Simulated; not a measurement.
Computed results, one entry a study.

```
! title: The blue phosphorene bilayer (AB) between two gates
! method: plane-wave DFT, PBE-D3(BJ), built-in PAW (and 1 further level or step)
! program: unnamed code
! settings of one run: cutoff 420 eV, 54×54×1 k-mesh, Fermi-Dirac occupations, smearing width 0.02585 eV, 2 layers, stack blue phosphorene bilayer (AB), gates two, opposite, displacement field 0, distance from the layer to a gate 5 Å
! cost: 8 runs, 5.9 min in all on 4 threads of Arm Neoverse V2, shared host (the runs of this entry)
! notes: The program’s warnings: xc potential rough in thin density.
! gap with uncharged gates: 1.15 eV
! electrostatic distance between the gates: 8.32 Å
! geometric distance between the gates: 15.8 Å
! gap at 4.34 V/nm: 1.08 eV
CELL_PARAMETERS angstrom
3.25726 0.00000 0.00000
-1.62863 2.82087 0.00000
0.00000 0.00000 41.52350
ATOMIC_POSITIONS crystal
P 0.66667 0.33333 0.42988
P 0.33333 0.66667 0.45981
P 0.00000 0.00000 0.54019
P 0.66667 0.33333 0.57012
```

[Logs are printed without paths, hosts, clocks, repeated set-up lines and the standing remarks that a program may print on its own settings, such as how far it seeks lower states.]

[Hosts, paths, dates, database ids (printed as entryN), source tags and the programs' standing remarks are cut or masked in the printed files.]

[Maps of the electrostatic potential energy from the program leave out the sawtooth potential of an applied field or a dipole correction, so their vacuum need not be flat; planar profiles and work functions include it.]
